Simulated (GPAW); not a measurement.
# Cu chain with a Sn atom bridging one bond: current against bias, fitted and tested on a withheld row

System: Cu chain with a Sn atom bridging one bond, 10 Cu and 1 Sn in the cell. Cell as run: a = 9.000, b = 9.000, c = 23.200 Å, angles 90.0, 90.0, 90.0°, 11 atoms. From the study “A Cu chain with a Sn atom bridging one bond: transmission at several levels”.

Method: GPAW LCAO, PAW setups; Landauer transmission from Green's functions with principal layers (ASE), zero bias; GPAW LCAO, PAW setups; Landauer transmission from Green's functions with principal layers (ASE), zero bias (GPAW 26.7.0). Settings shared by all rows: DZP basis, PBE, grid spacing 0.2 Å, smearing width 0.1 eV, energies (-2, 2, 0.05) eV, broadening 0.0001 eV, 1×1×4 SCF mesh, 16 k-points along the leads, period 6.9 Å, temperature 300 K. The geometry was built from estimated bond lengths and not relaxed, so the numbers describe this model structure. Spin-orbit coupling is left out, which matters for the heavy atoms here. The currents use the zero-bias T(E) throughout, which holds only while the bias is small against the distance to the nearest feature.

Current through one cell, from the zero-bias transmission. not self-consistent under bias; the bias window is split evenly.

Results; the value marked ? is withheld:

```csv
bias (V),current (μA)
0.1,7.3
0.2,14.6
0.5,36.7
1,?
1.5,108.9
2,140.9
```

**Question.** What current should the row at bias = 1 V hold? Fit a suitable law to the other rows.

**Law.** With a transmission fixed at zero bias and a window split evenly, the current is odd in the bias: the first term is the conductance and the next ones follow the change of the transmission across the window. In symbols, I = c1 V + c3 V³ + c5 V⁵, with current in μA.

**Fit.** Least squares on 5 rows gives c1 = 73.291, c3 = 0.21271 and c5 = -0.23078.

```csv
bias (V),computed,fit,computed − fit
0.1,7.3,7.33,-0.03
0.2,14.6,14.66,-0.06
0.5,36.7,36.66,0.04
1.5,108.9,108.90,0.00
2,140.9,140.90,0.00
```

In this fit the linear term is a conductance of 0.946 G₀ (G₀ = 77.48 μS).

**Prediction.** At bias = 1 V the law predicts 73.27 μA. The computed value is 73.5 μA, 0.23 above the prediction (0.3 % of it). The row lies between fitted rows, so this is an interpolation. The miss is 6.7 times the rms residual of the fit, 0.03.

Measured cost: 69 s on 1 thread of AMD EPYC 7R43 (Zen 3), shared host (GPAW, transmission, PBE, LCAO, Cu10Sn, 11 atoms, k-mesh 1×1×4, basis dzp, transverse mesh 1×1).

[Logs are printed without paths, hosts, clocks, repeated set-up lines and the standing remarks that a program may print on its own settings, such as how far it seeks lower states.]

[Hosts, paths, dates, database ids (printed as entryN), source tags and the programs' standing remarks are cut or masked in the printed files.]
